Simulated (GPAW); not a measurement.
**Screening of a field by a 7-layer slab of Pt(111)**

How does a 7-layer slab of Pt(111) screen a perpendicular field?

Method: GPAW, PAW setups; slab in vacuum, relaxation, in the first sound run; inputs show where later runs differ, in GPAW 26.7.0.

## Step 1: The starting structure

The cell holds 7 atoms: 7 Pt. Its edges and angles: a = 2.772 Å, b = 2.772 Å, c = 27.579 Å, α = 90.0°, β = 90.0°, γ = 60.0°. Vacuum lies along c.

## Step 2: Relaxation

The atoms are relaxed first, since the surface dipole, and with it the work function, follows the positions of the outer layers. The lowest 3 atoms are held at bulk positions and keep their forces.

File run.py:

```python
import json
import numpy as np
from ase import Atoms
from ase.constraints import FixAtoms
from ase.optimize import BFGS
from gpaw import GPAW, PW

slab = Atoms(
    ['Pt', 'Pt', 'Pt', 'Pt', 'Pt', 'Pt', 'Pt'],
    positions=[
        [0.00000, 0.00000, 7.00000],
        [1.38593, 0.80017, 9.26321],
        [2.77186, 1.60033, 11.52643],
        [0.00000, 0.00000, 13.78964],
        [1.38593, 0.80017, 16.05285],
        [2.77186, 1.60033, 18.31607],
        [0.00000, 0.00000, 20.57928]],
    cell=[[2.77186, 0.0, 0.0], [1.38593, 2.4005, 0.0], [0.0, 0.0, 27.57928]],
    pbc=[True, True, False])

slab.calc = GPAW(mode=PW(400), xc='PBE', kpts={'size': (13, 13, 1), 'gamma': True},
                 occupations={'name': 'fermi-dirac', 'width': 0.1}, nbands='160%',
                 convergence={'density': 1e-05}, maxiter=200,
                 poissonsolver={'dipolelayer': 'xy'},
                 symmetry={'tolerance': 1e-3, 'extra_ids': [1, 1, 1, 0, 0, 0, 0]}, txt='slab.txt')
result = {}
slab.set_constraint(FixAtoms([0, 1, 2]))
path = []
opt = BFGS(slab, maxstep=0.2)
opt.attach(lambda: path.append((slab.get_potential_energy(), slab.positions.tolist(), slab.get_forces().tolist())))
result['relaxed'] = bool(opt.run(fmax=0.03, steps=40))
result['path'] = path
energy = slab.get_potential_energy()
fermi = slab.calc.get_fermi_level()
v = slab.calc.get_electrostatic_potential().mean((0, 1)) - fermi
n = slab.calc.get_pseudo_density().mean((0, 1))
L = slab.cell[2, 2]
z = np.arange(len(v)) * L / len(v)
low, high = slab.positions[:, 2].min(), slab.positions[:, 2].max()
below, above = np.interp([low - 4.8, high + 4.8], z, v)
slopes = [np.interp(x, z, np.gradient(v, z)) for x in (low - 4.8, high + 4.8)]
eps = np.array([[slab.calc.get_eigenvalues(k, s) for k in range(len(slab.calc.get_ibz_k_points()))]
                for s in range(slab.calc.get_number_of_spins())]) - fermi
top, bottom = eps[eps < 0].max(), eps[eps > 0].min()
dipole = slab.get_dipole_moment()[2]
print(f'energy {energy:.4f} eV, Fermi level {fermi:.4f} eV, dipole {dipole:.5f} e A')
print(f'potential 4.8 A off the faces, from the Fermi level: lower {below:.4f} eV, upper {above:.4f} eV')
print(f'slope of the potential there: lower {slopes[0]:.5f}, upper {slopes[1]:.5f} eV/A')
print(f'nearest levels on the mesh: {top:.4f} and {bottom:.4f} eV')
print('magnetic moment', round(slab.get_magnetic_moment(), 3))
result.update(energy=energy, fermi=fermi, dipole=dipole, below=below, above=above, slopes=slopes, edges=[top, bottom],
              z=z.tolist(), v=v.tolist(), n=n.tolist(), positions=slab.positions.tolist(),
              forces=slab.get_forces(apply_constraint=False).tolist(), moments=slab.get_magnetic_moments().tolist())
json.dump(result, open('result.json', 'w'))
```

Command:

```bash
OMP_NUM_THREADS=1 OPENBLAS_NUM_THREADS=1 python run.py
```

What it wrote:

```text
Step          Energy          fmax
BFGS:    0      -43.742835        0.535471
BFGS:    1      -43.746923        0.463687
BFGS:    2      -43.758543        0.311345
BFGS:    3      -43.760890        0.348115
BFGS:    4      -43.766643        0.329753
BFGS:    5      -43.770791        0.243561
BFGS:    6      -43.775076        0.331968
BFGS:    7      -43.778803        0.341844
BFGS:    8      -43.782458        0.277673
BFGS:    9      -43.787042        0.255544
BFGS:   10      -43.791379        0.276273
BFGS:   11      -43.793749        0.227387
BFGS:   12      -43.795160        0.139784
BFGS:   13      -43.795911        0.055602
BFGS:   14      -43.796106        0.025829
energy -43.5842 eV, Fermi level 4.5235 eV, dipole -0.00180 e A
potential 4.8 A off the faces, from the Fermi level: lower 5.6320 eV, upper 5.6817 eV
slope of the potential there: lower -0.00038, upper 0.00027 eV/A
nearest levels on the mesh: -0.0068 and 0.0105 eV
magnetic moment 0.0
```

Wall time 69 min (1 thread of Arm Neoverse V2, shared host); peak memory 0.3 GiB.

Relaxation path:

```
step  energy less that of the first step (eV)  largest force (eV/Å)
   1                                   0.0000                0.5355
   2                                  -0.0043                0.4637
   3                                  -0.0168                0.3113
   4                                  -0.0194                0.3481
   5                                  -0.0256                0.3298
   6                                  -0.0300                0.2436
   7                                  -0.0342                0.3320
   8                                  -0.0376                0.3418
   9                                  -0.0408                0.2777
  10                                  -0.0448                0.2555
  11                                  -0.0487                0.2763
  12                                  -0.0510                0.2274
  13                                  -0.0524                0.1398
  14                                  -0.0531                0.0556
  15                                  -0.0533                0.0258
```

The atoms that moved most (Å):

```
atom     dx     dy     dz  length
 Pt7  0.000  0.000  0.261   0.261
 Pt6  0.000  0.000  0.176   0.176
 Pt5  0.000  0.000  0.120   0.120
 Pt4  0.000  0.000  0.059   0.059
```

Final coordinates:

```xyz
7
Lattice="2.7719 0.0000 0.0000 1.3859 2.4005 0.0000 0.0000 0.0000 27.5793" Properties=species:S:1:pos:R:3
Pt    0.0000    0.0000    7.0000
Pt    1.3859    0.8002    9.2632
Pt    2.7719    1.6003   11.5264
Pt    0.0000    0.0000   13.8489
Pt    1.3859    0.8002   16.1724
Pt    2.7719    1.6003   18.4923
Pt    0.0000    0.0000   20.8401
```

Numbers from this step:

- dipole along the normal: -0.001799 e·Å
- levels nearest the Fermi level on the mesh: -0.006816, 0.01049 eV from the Fermi level
- upper work function: 5.682 eV
- lower work function: 5.632 eV

The electrostatic potential energy of an electron (without an applied field's), less the Fermi level, planar mean oscillates, so the rows of the table below give means over windows of 2.37 Å about each position, cut where the curve ends. Its maxima inside the range that stand out by 2 % of the span (Å: eV): 8.1: -0.327, 10.3: -0.568, 12.7: 0.0345, 15.0: 0.0468, 17.3: 0.0700, 19.7: 0.497. Its minima: 7.0: -27.0, 9.3: -27.2, 11.5: -27.2, 13.9: -26.9, 16.2: -27.1, 18.5: -27.0, 20.8: -26.7.

The electrostatic potential energy of an electron (without an applied field's), less the Fermi level, planar mean by z; means over each step:

```
z (Å)  electrostatic potential energy of an electron (without an applied field's), less the Fermi level, planar mean (eV)
 1.19                                                                                                                5.63
 3.56                                                                                                                5.61
 5.93                                                                                                               -4.32
 8.29                                                                                                               -12.6
10.67                                                                                                               -12.6
13.04                                                                                                               -11.8
15.41                                                                                                               -11.8
17.77                                                                                                               -11.7
20.14                                                                                                               -11.2
22.52                                                                                                                2.80
24.89                                                                                                                5.68
27.25                                                                                                                5.68
```

The pseudo valence density, planar mean oscillates, so the rows of the table below give means over windows of 2.37 Å about each position, cut where the curve ends. Its maxima inside the range that stand out by 2 % of the span (Å: e/Å³): 6.9: 2.28, 9.3: 2.42, 11.4: 2.29, 13.8: 2.38, 16.2: 2.41, 18.5: 2.40, 20.9: 2.36. Its minima: 8.2: 0.323, 10.3: 0.323, 12.7: 0.295, 15.1: 0.299, 17.2: 0.304, 19.6: 0.285.

Pseudo valence density, planar mean against z; means over each step:

```
z (Å)  pseudo valence density, planar mean (e/Å³)
 1.19                                           0
 3.56                                      8.6e-4
 5.93                                       0.613
 8.29                                        1.11
10.67                                        1.09
13.04                                        1.04
15.41                                        1.04
17.77                                        1.04
20.14                                        1.02
22.52                                       0.144
24.89                                      1.5e-4
```

The relaxation lowered the energy of the cell by 0.0533 eV (energies extrapolated to zero smearing; the optimiser's log prints free energies). The largest force left on a free atom is 0.026 eV/Å.

## Step 3: Plane waves, PBE

The work function is the vacuum plateau of the electrostatic potential less the Fermi level; a dipole layer lets the two faces have plateaus of their own.

This step: GPAW, PAW setups; slab in vacuum (GPAW 26.7.0).

Edit run.py of step 2 so:

```diff
@@ -3,4 +3,2 @@
 from ase import Atoms
-from ase.constraints import FixAtoms
-from ase.optimize import BFGS
 from gpaw import GPAW, PW
@@ -13,6 +11,6 @@
         [2.77186, 1.60033, 11.52643],
-        [0.00000, 0.00000, 13.78964],
-        [1.38593, 0.80017, 16.05285],
-        [2.77186, 1.60033, 18.31607],
-        [0.00000, 0.00000, 20.57928]],
+        [0.00000, -0.00000, 13.84888],
+        [1.38593, 0.80017, 16.17237],
+        [2.77186, 1.60033, 18.49227],
+        [0.00000, 0.00000, 20.84006]],
     cell=[[2.77186, 0.0, 0.0], [1.38593, 2.4005, 0.0], [0.0, 0.0, 27.57928]],
@@ -24,10 +22,4 @@
                  poissonsolver={'dipolelayer': 'xy'},
-                 symmetry={'tolerance': 1e-3, 'extra_ids': [1, 1, 1, 0, 0, 0, 0]}, txt='slab.txt')
+                 symmetry={'tolerance': 1e-3}, txt='slab.txt')
 result = {}
-slab.set_constraint(FixAtoms([0, 1, 2]))
-path = []
-opt = BFGS(slab, maxstep=0.2)
-opt.attach(lambda: path.append((slab.get_potential_energy(), slab.positions.tolist(), slab.get_forces().tolist())))
-result['relaxed'] = bool(opt.run(fmax=0.03, steps=40))
-result['path'] = path
 energy = slab.get_potential_energy()
```

What it wrote:

```text
energy -43.5842 eV, Fermi level 4.5235 eV, dipole -0.00173 e A
potential 4.8 A off the faces, from the Fermi level: lower 5.6320 eV, upper 5.6816 eV
slope of the potential there: lower -0.00039, upper 0.00022 eV/A
nearest levels on the mesh: -0.0068 and 0.0105 eV
magnetic moment 0.0
```

Elapsed: 11 min, on 1 thread; peak memory 0.29 GiB.

Numbers from this step:

```yaml
dipole_along_the_normal: -0.001731 e·Å
levels_nearest_the_fermi_level_on_the_mesh: -0.006828, 0.01048 eV from the Fermi level
```

The electrostatic potential energy of an electron (without an applied field's), less the Fermi level, planar mean oscillates, so the rows of the table below give means over windows of 2.37 Å about each position, cut where the curve ends. Its maxima inside the range that stand out by 2 % of the span (Å: eV): 8.1: -0.327, 10.3: -0.568, 12.7: 0.0345, 15.0: 0.0468, 17.3: 0.0700, 19.7: 0.497. Its minima: 7.0: -27.0, 9.3: -27.2, 11.5: -27.2, 13.9: -26.9, 16.2: -27.1, 18.5: -27.0, 20.8: -26.7.

The electrostatic potential energy of an electron (without an applied field's), less the Fermi level, planar mean by z; means over each step:

z (Å), electrostatic potential energy of an electron (without an applied field's), less the Fermi level, planar mean (eV) and a bar from the least value:
```
     1.19        5.6 ##############################
     3.56        5.6 ##############################
     5.93       -4.3 ##############
     8.29      -12.6 
    10.67      -12.6 
    13.04      -11.8 #
    15.41      -11.8 #
    17.77      -11.7 #
    20.14      -11.2 ##
    22.52        2.8 #########################
    24.89        5.7 ##############################
    27.25        5.7 ##############################
```

The pseudo valence density, planar mean oscillates, so the rows of the table below give means over windows of 2.37 Å about each position, cut where the curve ends. Its maxima inside the range that stand out by 2 % of the span (Å: e/Å³): 6.9: 2.28, 9.3: 2.42, 11.4: 2.29, 13.8: 2.38, 16.2: 2.41, 18.5: 2.40, 20.9: 2.36. Its minima: 8.2: 0.323, 10.3: 0.323, 12.7: 0.295, 15.1: 0.299, 17.2: 0.304, 19.6: 0.285.

The pseudo valence density, planar mean by z; means over each step:

(Unchanged from step 2.)

Force by atom:

```
atom  x (eV/Å)  y (eV/Å)  z (eV/Å)   size
 Pt1     0.000     0.000    -0.528  0.528
 Pt2     0.000     0.000     0.161  0.161
 Pt3     0.000     0.000     0.366  0.366
 Pt4     0.000     0.000     0.003  0.003
 Pt5     0.000     0.000    -0.012  0.012
 Pt6     0.000     0.000     0.026  0.026
 Pt7     0.000     0.000    -0.016  0.016
```

The potential is flat to 3.9e-4 eV/Å where it is read, so the vacuum is wide enough.

## Step 4: In a field

A uniform field along the normal polarises the slab; the atoms stay fixed, so this is the electronic response alone.

Edit run.py of step 3 so:

```diff
@@ -4,2 +4,3 @@
 from gpaw import GPAW, PW
+from gpaw.external import ConstantElectricField
 
@@ -22,2 +23,3 @@
                  poissonsolver={'dipolelayer': 'xy'},
+                 external=ConstantElectricField(-0.2, [0, 0, 1]),
                  symmetry={'tolerance': 1e-3}, txt='slab.txt')
```

What it wrote:

```text
energy -43.5970 eV, Fermi level 4.5127 eV, dipole -0.12646 e A
potential 4.8 A off the faces, from the Fermi level: lower 3.9656 eV, upper 7.4048 eV
slope of the potential there: lower -0.00031, upper 0.00042 eV/A
nearest levels on the mesh: -0.0067 and 0.0103 eV
magnetic moment 0.0
```

Elapsed: 40 min, on 1 thread; peak memory 0.71 GiB.

This step gave:

```yaml
dipole_along_the_normal: -0.1265 e·Å
levels_nearest_the_fermi_level_on_the_mesh: -0.006750, 0.01028 eV from the Fermi level
potential_below_the_slab_the_applied_field_s_own_ramp_left_out: 3.966 eV from the Fermi level
potential_above_the_slab_the_applied_field_s_own_ramp_left_out: 7.405 eV from the Fermi level
```

The electrostatic potential energy of an electron (without an applied field's), less the Fermi level, planar mean oscillates, so the rows of the table below give means over windows of 2.37 Å about each position, cut where the curve ends. Its maxima inside the range that stand out by 2 % of the span (Å: eV): 8.1: -1.47, 10.4: -1.25, 12.7: -0.181, 15.0: 0.284, 17.3: 0.781, 19.7: 1.68, 27.0: 7.40. Its minima: 7.0: -28.3, 9.3: -28.1, 11.5: -27.6, 13.9: -26.9, 16.2: -26.7, 18.5: -26.0, 20.8: -25.3.

Table of electrostatic potential energy of an electron (without an applied field's), less the Fermi level, planar mean by z; means over each step:

```
z (Å)  electrostatic potential energy of an electron (without an applied field's), less the Fermi level, planar mean (eV)
 1.19                                                                                                                4.10
 3.56                                                                                                                3.95
 5.93                                                                                                               -5.86
 8.29                                                                                                               -13.7
10.67                                                                                                               -13.2
13.04                                                                                                               -12.0
15.41                                                                                                               -11.4
17.77                                                                                                               -10.9
20.14                                                                                                               -9.95
22.52                                                                                                                4.46
24.89                                                                                                                7.40
27.25                                                                                                                7.29
```

Force by atom:

```
atom  x (eV/Å)  y (eV/Å)  z (eV/Å)   size
 Pt1     0.000     0.000    -0.526  0.526
 Pt2     0.000     0.000     0.161  0.161
 Pt3     0.000     0.000     0.364  0.364
 Pt4     0.000     0.000     0.003  0.003
 Pt5     0.000     0.000    -0.014  0.014
 Pt6     0.000     0.000     0.024  0.024
 Pt7     0.000     0.000    -0.013  0.013
```

The dipole is now -0.126 e Å, against -0.0017 in the run without a field.

## Step 5: In a field

Edit run.py of step 4 so:

```diff
@@ -23,3 +23,3 @@
                  poissonsolver={'dipolelayer': 'xy'},
-                 external=ConstantElectricField(-0.2, [0, 0, 1]),
+                 external=ConstantElectricField(-0.1, [0, 0, 1]),
                  symmetry={'tolerance': 1e-3}, txt='slab.txt')
```

What it wrote:

```text
energy -43.5875 eV, Fermi level 4.5183 eV, dipole -0.06414 e A
potential 4.8 A off the faces, from the Fermi level: lower 4.7981 eV, upper 6.5425 eV
slope of the potential there: lower -0.00030, upper 0.00034 eV/A
nearest levels on the mesh: -0.0068 and 0.0103 eV
magnetic moment 0.0
```

Wall time 44 min (1 thread); peak memory 0.71 GiB.

Numbers from this step:

```yaml
dipole_along_the_normal: -0.06414 e·Å
levels_nearest_the_fermi_level_on_the_mesh: -0.006805, 0.01028 eV from the Fermi level
potential_below_the_slab_the_applied_field_s_own_ramp_left_out: 4.798 eV from the Fermi level
potential_above_the_slab_the_applied_field_s_own_ramp_left_out: 6.542 eV from the Fermi level
```

The electrostatic potential energy of an electron (without an applied field's), less the Fermi level, planar mean oscillates, so the rows of the table below give means over windows of 2.37 Å about each position, cut where the curve ends. Its maxima inside the range that stand out by 2 % of the span (Å: eV): 8.1: -0.897, 10.4: -0.911, 12.7: -0.0735, 15.0: 0.165, 17.3: 0.426, 19.7: 1.09. Its minima: 7.0: -27.6, 9.3: -27.6, 11.5: -27.4, 13.9: -26.9, 16.2: -26.9, 18.5: -26.5, 20.8: -26.0.

Table of electrostatic potential energy of an electron (without an applied field's), less the Fermi level, planar mean by z; means over each step:

```
z (Å)  electrostatic potential energy of an electron (without an applied field's), less the Fermi level, planar mean (eV)
 1.19                                                                                                                4.87
 3.56                                                                                                                4.78
 5.93                                                                                                               -5.09
 8.29                                                                                                               -13.1
10.67                                                                                                               -12.9
13.04                                                                                                               -11.9
15.41                                                                                                               -11.6
17.77                                                                                                               -11.3
20.14                                                                                                               -10.6
22.52                                                                                                                3.63
24.89                                                                                                                6.54
27.25                                                                                                                6.48
```

Force by atom:

```
atom  x (eV/Å)  y (eV/Å)  z (eV/Å)   size
 Pt1     0.000     0.000    -0.526  0.526
 Pt2     0.000     0.000     0.161  0.161
 Pt3     0.000     0.000     0.363  0.363
 Pt4     0.000     0.000     0.003  0.003
 Pt5     0.000     0.000    -0.013  0.013
 Pt6     0.000     0.000     0.026  0.026
 Pt7     0.000     0.000    -0.014  0.014
```

The dipole is now -0.0641 e Å, against -0.0017 in the run without a field.

[end of part 1 of 2]

[Logs are printed without paths, hosts, clocks, repeated set-up lines and the standing remarks that a program may print on its own settings, such as how far it seeks lower states.]

[Hosts, paths, dates, database ids (printed as entryN), source tags and the programs' standing remarks are cut or masked in the printed files.]
